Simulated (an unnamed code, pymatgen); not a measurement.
## Powder patterns of Cs2FeCu2 with pymatgen

Aim: the powder lines of Cs2FeCu2, from the structure by a short script. A made-up structure: cell and coordinates come from a PBE relaxation of a made-up starting structure.

Library: pymatgen 2026.9.24; kinematic powder X-ray diffraction, neutral independent atoms without anomalous dispersion, Lorentz-polarisation factor of an unpolarised beam without monochromator.

## Run 1: Cu Kα1 X-rays, λ = 1.54056 Å

sample.cif:

```cif
data_sample
_cell_length_a 4.32402
_cell_length_b 4.32402
_cell_length_c 33.65006
_cell_angle_alpha 90.0000
_cell_angle_beta 90.0000
_cell_angle_gamma 120.0000
_space_group_name_H-M_alt 'R-3m'
_space_group_IT_number 166
loop_
_space_group_symop_operation_xyz
  'x,y,z'
  '-x,-y,-z'
  '-y,x-y,z'
  'y,-x+y,-z'
  '-x+y,-x,z'
  'x-y,x,-z'
  'y,x,-z'
  '-y,-x,z'
  'x-y,-y,-z'
  '-x+y,y,z'
  '-x,-x+y,-z'
  'x,x-y,z'
  'x+666667/1000000,y+333333/1000000,z+333333/1000000'
  '-x+666667/1000000,-y+333333/1000000,-z+333333/1000000'
  '-y+666667/1000000,x-y+333333/1000000,z+333333/1000000'
  'y+666667/1000000,-x+y+333333/1000000,-z+333333/1000000'
  '-x+y+666667/1000000,-x+333333/1000000,z+333333/1000000'
  'x-y+666667/1000000,x+333333/1000000,-z+333333/1000000'
  'y+666667/1000000,x+333333/1000000,-z+333333/1000000'
  '-y+666667/1000000,-x+333333/1000000,z+333333/1000000'
  'x-y+666667/1000000,-y+333333/1000000,-z+333333/1000000'
  '-x+y+666667/1000000,y+333333/1000000,z+333333/1000000'
  '-x+666667/1000000,-x+y+333333/1000000,-z+333333/1000000'
  'x+666667/1000000,x-y+333333/1000000,z+333333/1000000'
  'x+333333/1000000,y+666667/1000000,z+666667/1000000'
  '-x+333333/1000000,-y+666667/1000000,-z+666667/1000000'
  '-y+333333/1000000,x-y+666667/1000000,z+666667/1000000'
  'y+333333/1000000,-x+y+666667/1000000,-z+666667/1000000'
  '-x+y+333333/1000000,-x+666667/1000000,z+666667/1000000'
  'x-y+333333/1000000,x+666667/1000000,-z+666667/1000000'
  'y+333333/1000000,x+666667/1000000,-z+666667/1000000'
  '-y+333333/1000000,-x+666667/1000000,z+666667/1000000'
  'x-y+333333/1000000,-y+666667/1000000,-z+666667/1000000'
  '-x+y+333333/1000000,y+666667/1000000,z+666667/1000000'
  '-x+333333/1000000,-x+y+666667/1000000,-z+666667/1000000'
  'x+333333/1000000,x-y+666667/1000000,z+666667/1000000'
loop_
_atom_site_label
_atom_site_type_symbol
_atom_site_fract_x
_atom_site_fract_y
_atom_site_fract_z
_atom_site_occupancy
  Cs1 Cs 0.333333 0.666667 0.90968 1
  Cu1 Cu 0.666667 0.333333 0.99425 1
  Fe1 Fe 0.000000 0.000000 0.000000 1
```

Contents of run.py:

```python
from pymatgen.analysis.diffraction.xrd import XRDCalculator
from pymatgen.core import Structure

s = Structure.from_file("sample.cif")
print(s.composition.formula, "|", len(s), "sites | density %.3f g/cm^3" % s.density)
calc = XRDCalculator(wavelength="CuKa1", debye_waller_factors={"Cs": 1.25, "Cu": 1.26, "Fe": 1.72})
pat = calc.get_pattern(s, two_theta_range=(5, 60))
rows = sorted(zip(pat.y, pat.x, pat.d_hkls, pat.hkls), key=lambda r: -r[0])[:25]
print("the strongest lines\n     I   2theta       d  hkl")
for i, tt, d, hkls in rows:
    print("%6.1f %8.3f %7.4f  " % (i, tt, d) + " ".join("(" + " ".join(map(str, h["hkl"])) + ")x%d" % h["multiplicity"] for h in hkls))
```

```console
$ python run.py
```

```text
Cs6 Fe3 Cu6 | 15 sites | density 4.103 g/cm^3
the strongest lines
     I   2theta       d  hkl
 100.0    7.876 11.2167  (0 0 0 3)x2
  57.9   24.330  3.6553  (1 0 -1 2)x12
  38.2   41.744  2.1620  (2 -1 -1 0)x6
  37.7   26.024  3.4211  (1 0 -1 4)x12
  29.9   31.972  2.7969  (1 0 -1 8)x12
  26.6   53.472  1.7122  (2 -1 -1 12)x12
  25.8   23.778  3.7389  (0 0 0 9)x2
  23.7   35.848  2.5029  (1 0 -1 10)x12
  23.1   31.887  2.8042  (0 0 0 12)x2
  18.5   48.605  1.8716  (2 -1 -1 9)x12
   9.0   42.549  2.1229  (2 -1 -1 3)x12
   7.6   48.905  1.8609  (2 0 -2 2)x12
   6.6   30.228  2.9542  (1 0 -1 7)x12
   5.8   53.528  1.7105  (2 0 -2 8)x12
   5.6   56.172  1.6361  (2 0 -2 10)x12
   5.3   49.854  1.8276  (2 0 -2 4)x12
   5.3   52.229  1.7500  (1 0 -1 17)x12
   4.4   57.517  1.6010  (1 0 -1 19)x12
   3.7   44.767  2.0228  (1 0 -1 14)x12
   3.0   27.230  3.2723  (1 0 -1 5)x12
   2.7   57.463  1.6024  (0 0 0 21)x2
   2.4   15.789  5.6083  (0 0 0 6)x2
   1.8   49.677  1.8337  (1 0 -1 16)x12
   1.6   37.948  2.3691  (1 0 -1 11)x12
   1.2   52.399  1.7447  (2 0 -2 7)x12
```

It took 2.3 s on 4 threads of Intel(R) Xeon(R) Platinum 8375C CPU @ 2.90GHz (Ice Lake), with other jobs on the host, peak memory 0.18 GiB.

25 lines are printed; the strongest is 003 at 7.88° (d = 11.217 Å).

**Reading.** The cell of run 1 is trigonal, R-3m. All indices obey -h+k+l=3n, so the lattice is rhombohedrally centred (R). The space group sets no further condition on zones or rows. Absences alone leave R3, R-3, R32, R3m and R-3m; intensities must choose among them. pymatgen writes hexagonal indices with four numbers and prints one member of each family of equal d, which need not be the member that the centring allows; its multiplicities count absent members too.

[Logs are printed without paths, hosts, clocks, repeated set-up lines and the standing remarks that a program may print on its own settings, such as how far it seeks lower states.]

[A formula made up here can match a known compound.]
